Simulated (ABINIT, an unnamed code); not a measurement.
**TlH3 (Pm-3m): zone-centre phonons**

Which modes does TlH3 (Pm-3m) have at the zone centre?

Main program and level: ABINIT 10.8.3; DFT LDA, scalar-relativistic, plane waves, HGH norm-conserving pseudopotentials.

Most raw output is cut from this account.

The structure was built from a prototype and need not be the compound's stable phase.

**1. The starting structure**

The structure is cubic, space group Pm-3m (No. 221). Conventional cell: a = 3.860 Å, b = 3.860 Å, c = 3.860 Å, α = 90.00°, β = 90.00°, γ = 90.00°. Nearest to Tl lie 6 H at 1.93 Å. Nearest to H lie 2 Tl at 1.93 Å. Farther neighbours are not listed.

**2. Relaxing the cell and atoms**

The harmonic expansion needs vanishing forces, and a free crystal bears no stress, so cell and atoms are brought to rest. Stress is more sensitive to the basis than forces are: the last 3 Ha under the cutoff are smoothed with ecutsm, and the cutoff is raised above that of the later runs.

The starting cell comes from a relaxation made beforehand in the unnamed code (LDA, PseudoDojo NC).

Input file relax.abi:

```
# relaxation
ionmov 2
optcell 2
dilatmx 1.08
ntime 40
tolmxf 1.0d-05
tolvrs 1.0d-14
prtwf 0
prtden 0
chksymtnons 0

# basis, mesh and filling
ecut 43.0
ecutsm 3.0
ixc 7
ngkpt 8 8 8
nshiftk 1
shiftk 0.0 0.0 0.0
istwfk *1
occopt 7
tsmear 0.01
nband 8
nstep 100
diemac 1000000.0
prtebands 0
prtgsr 0

# cell and atoms
acell 7.294327688 7.294327688 7.294327688
rprim 
    1.0 0.0 0.0
    0.0 1.0 0.0
    0.0 0.0 1.0
ntypat 2
znucl 81 1
natom 4
typat 1 2 2 2
xred 
    0.0 0.0 0.0
    0.5 0.0 0.0
    0.0 0.5 0.0
    0.0 0.0 0.5
pp_dirpath "./pseudo"
pseudos "Tl.hgh, H.hgh"
```

Command:

```console
$ OMP_NUM_THREADS=1 mpirun -n 4 abinit relax.abi > relax.log
```

The steps of the relaxation:

```
step  energy less that of the first step (eV)  largest force (eV/Å)  volume (Å³)
   1                                   0.0000                0.0000        57.51
   2                                  -0.0161                0.0000        56.82
   3                                  -0.0705                0.0000        51.59
   4                                  -0.0714                0.0000        52.20
   5                                  -0.0714                0.0000        52.14
```

```
conventional cell, symmetrised  before  after  change
                         a (Å)   3.860  3.736  -3.2 %
                         b (Å)   3.860  3.736  -3.2 %
                         c (Å)   3.860  3.736  -3.2 %
              volume (Å³/atom)   14.38  13.04  -9.3 %
```

The relaxed structure:

```xyz
4
Lattice="3.7360 0.0000 0.0000 0.0000 3.7360 0.0000 0.0000 0.0000 3.7360" Properties=species:S:1:pos:R:3 pbc="T T T"
Tl    0.0000    0.0000    0.0000
H     1.8680    0.0000    0.0000
H     0.0000    1.8680    0.0000
H     0.0000    0.0000    1.8680
```

Numbers from this step:

```yaml
volume_per_atom: 13.04 Å³
pressure: -6.10e-4 GPa
gap_on_the_k_mesh: 0 eV
```

The volume changes by -9.3 % from the cell with which this run began.

**3. Ground state**

First-order wavefunctions inherit every error of the ground state, hence the very tight tolvrs. Occupations are smeared.

Input file gs.abi:

```
# ground state
tolvrs 1.0d-16
prtden 1
prtwf 1

# basis, mesh and filling
ecut 35.0
ixc 7
ngkpt 8 8 8
nshiftk 1
shiftk 0.0 0.0 0.0
istwfk *1
occopt 7
tsmear 0.01
nband 8
nstep 100
diemac 1000000.0
prtebands 0
prtgsr 0

# cell and atoms
acell 7.059923471 7.059923471 7.059923471
rprim 
    1.0 0.0 0.0
    0.0 1.0 0.0
    0.0 0.0 1.0
ntypat 2
znucl 81 1
natom 4
typat 1 2 2 2
xred 
    0.0 0.0 0.0
    0.5 0.0 0.0
    0.0 0.5 0.0
    0.0 0.0 0.5
pp_dirpath "./pseudo"
pseudos "Tl.hgh, H.hgh"
```

Command:

```console
$ OMP_NUM_THREADS=1 mpirun -n 4 abinit gs.abi > gs.log
```

Hardware: 4 MPI ranks.

Numbers from this step:

```
pressure : -0.5405 GPa
```

The cell stands at -0.54 GPa: the relaxation ran with a smoothed and higher cutoff, and the difference is a stress of the finite basis.

**4. Linear response at Γ**

At q = 0 one unit cell holds all displacements. The response is solved for single atoms along the cell's directions, and symmetry skips those that follow from others. The crystal is treated as a metal, which screens a static field, so no field response is asked.

Input file dfpt_gamma.abi:

```

# common to the responses
getwfk_filepath "gso_WFK"
kptopt 2
nqpt 1
qpt 0.0 0.0 0.0
asr 0
chneut 0

# displacements
rfphon 1
rfatpol 1 4
rfdir 1 1 1
tolvrs 1.0d-10
prtwf 0

# basis, mesh and filling
ecut 35.0
ixc 7
ngkpt 8 8 8
nshiftk 1
shiftk 0.0 0.0 0.0
istwfk *1
occopt 7
tsmear 0.01
nband 8
nstep 100
diemac 1000000.0
prtebands 0
prtgsr 0

# cell and atoms
acell 7.059923471 7.059923471 7.059923471
rprim 
    1.0 0.0 0.0
    0.0 1.0 0.0
    0.0 0.0 1.0
ntypat 2
znucl 81 1
natom 4
typat 1 2 2 2
xred 
    0.0 0.0 0.0
    0.5 0.0 0.0
    0.0 0.5 0.0
    0.0 0.0 0.5
pp_dirpath "./pseudo"
pseudos "Tl.hgh, H.hgh"
```

Command:

```console
$ OMP_NUM_THREADS=1 mpirun -n 4 abinit dfpt_gamma.abi > dfpt_gamma.log
```

This step gave:

- largest acoustic frequency at the zone centre before the sum rule: -0.26 cm⁻¹
- highest optical zone-centre mode (no LO-TO term): 1497 cm⁻¹
- lowest optical zone-centre mode: 181.2 cm⁻¹

The acoustic modes at Γ come out as far as 0.3 cm⁻¹ from zero, where they should vanish, a small numerical error.

**5. Modes with the sum rule**

anaddb reads the merged derivatives and imposes the acoustic sum rule.

Input file anaddb.abi:

```
ddb_filepath "gamma_DDB"
output_file "anaddb.abo"
outdata_prefix "anaddb"
asr 1
chneut 1
enunit 2
eivec 1
nph1l 1
qph1l 0.0 0.0 0.0 1.0
```

Input file mrgddb.in:

```
gamma_DDB
merged
2
dfpt_gammao_DDB
gso_DDB
```

Command:

```console
$ mrgddb < mrgddb.in > mrgddb.log
$ OMP_NUM_THREADS=1 anaddb anaddb.abi > anaddb.log
```

No LO-TO term; unit eigenvectors of the mass-weighted matrix, from anaddb's displacements. The modes at Γ (shares of kinetic energy by element, %):

```
mode  frequency (cm⁻¹)  symmetry  Tl %  H %
   1               0.0  acoustic    99    1
   2               0.0  acoustic    99    1
   3               0.0  acoustic    99    1
   4             181.2       T1u     1   99
   5             181.2       T1u     1   99
   6             181.2       T1u     1   99
   7             374.6       T2u     0  100
   8             374.6       T2u     0  100
   9             374.6       T2u     0  100
  10            1496.8       T1u     0  100
  11            1496.8       T1u     0  100
  12            1496.8       T1u     0  100
```

Displacements in mode 4 (181.2 cm⁻¹), the largest set to 1:
```
Tl1  0.00  0.00 -0.01
H2   0.00  0.00  1.00
H3   0.00  0.00  1.00
H4   0.00  0.00  0.41
```

Displacements in mode 10 (1496.8 cm⁻¹), the largest set to 1:
```
Tl1  0.00  0.00  0.00
H2   0.00  0.00  0.21
H3   0.00  0.00  0.21
H4   0.00  0.00 -1.00
```

The rule moves no optical mode by more than 0.1 cm⁻¹.

**6. Sum rules set otherwise (asr 0)**

Without the rule the raw error of the acoustic modes shows.

Edit anaddb.abi of step 5 so:

```diff
@@ -3,4 +3,4 @@
 outdata_prefix "anaddb"
-asr 1
-chneut 1
+asr 0
+chneut 0
 enunit 2
```

mrgddb.in is that of step 5.

Zone-centre frequencies as printed; negative means imaginary. Modes:

```
mode  frequency (cm⁻¹)
   1             -0.26
   2             -0.26
   3             -0.26
   4             181.2
   5             181.2
   6             181.2
   7             374.6
   8             374.6
   9             374.6
  10              1497
  11              1497
  12              1497
```

**7. The same in the unnamed code**

The same cell goes through another code, with its own cutoff. The potentials differ.

This step: DFT LDA, scalar-relativistic, plane waves, PseudoDojo norm-conserving pseudopotentials (unnamed code).

Input file input.yaml:

```yaml
crystal:
  lattice:
    - [3.7359506114, 0.0, 0.0]
    - [0.0, 3.7359506114, 0.0]
    - [0.0, 0.0, 3.7359506114]
  atoms:
    - { symbol: Tl, position: [0.0, 0.0, 0.0] }
    - { symbol: H, position: [0.5, 0.0, 0.0] }
    - { symbol: H, position: [0.0, 0.5, 0.0] }
    - { symbol: H, position: [0.0, 0.0, 0.5] }
kpoints:
  mp_grid: { grid: [8, 8, 8] }
hamiltonian:
  xc: lda
  pseudopotentials: { kind: nc, accuracy: standard }
scf:
  occupations: { method: gaussian, width: 0.27211 }
output:
  eigenvalues: true
phonons:
  method: dfpt
```

Command:

```console
$ dft run input.yaml --threads 4 --pin off --max-ram 8192MiB --backend cpu --events-out ev --progress --plain --runs-dir out
```

Run time: 23 s. Hardware: 4 threads; peak memory 0.91 GiB.

Read from the output:

```
sum-rule residual before enforcement             : 1.44e-5 eV/Å²
highest optical zone-centre mode (no LO-TO term) : 1729 cm⁻¹
lowest optical zone-centre mode                  : 325.7 cm⁻¹
```

**8. Side by side: ABINIT HGH and the unnamed code, PseudoDojo**

Worked out from the results:

- root-mean-square difference: 170.1 cm⁻¹
- largest difference: 232.2 cm⁻¹

Optical modes, paired by symmetry label. Frequencies side by side, by row:

```
q (reciprocal lattice)  mode  ABINIT HGH (cm⁻¹)  unnamed, PseudoDojo (cm⁻¹)
                 0 0 0     4              181.2                      355.8
                 0 0 0     5              181.2                      355.8
                 0 0 0     6              181.2                      355.8
                 0 0 0     7              374.6                      325.7
                 0 0 0     8              374.6                      325.7
                 0 0 0     9              374.6                      325.7
                 0 0 0    10               1497                       1729
                 0 0 0    11               1497                       1729
                 0 0 0    12               1497                       1729
```

At the zone centre the largest difference (acoustic modes at Γ apart) is 16 % of the highest mode.

**9. Outcome**

- space group after relaxation: Pm-3m
- volume per atom: 13.0 Å³
- highest optical zone-centre mode (no LO-TO term): 1497 cm⁻¹
- lowest optical zone-centre mode: 181.2 cm⁻¹
- imaginary optical modes at the zone centre (no q mesh in this session): none
- largest difference from the unnamed code, PseudoDojo: 232.2 cm⁻¹

What this shows: At the LDA level the optical modes of TlH3 (Pm-3m) at the zone centre run from 181 to 1497 cm⁻¹. On other potentials, and in a cell that was not relaxed for them, the second run differs strongly on some modes. The base run prints -0.54 GPa, mostly the error of a finite basis; the relaxation, with a smoothed and higher cutoff, had brought the cell to rest. ABINIT HGH and the unnamed code, PseudoDojo differ by 170.1 cm⁻¹ in the root mean square and by 232.2 cm⁻¹ at most, 15.5 % of the highest mode compared (acoustic modes at Γ left out); the two use different potentials, and the cell was not relaxed for the second set. These are harmonic frequencies at zero temperature: anharmonic shifts and linewidths and thermal expansion are left out. Spin-orbit coupling is left out, which can matter for the heavy elements here. The HGH files keep few electrons and have no core correction, which is cheap but rough for Tl. In a metal the frequencies hang on the k mesh and the smearing, most of all near Kohn anomalies. The structure is a hypothetical one, built on a prototype.

[Host names and launcher messages were left out of these logs when they were recorded.]

[Logs are printed without paths, hosts, clocks, repeated set-up lines and the standing remarks that a program may print on its own settings, such as how far it seeks lower states.]

[Hosts, paths, dates, database ids (printed as entryN), source tags and the programs' standing remarks are cut or masked in the printed files.]
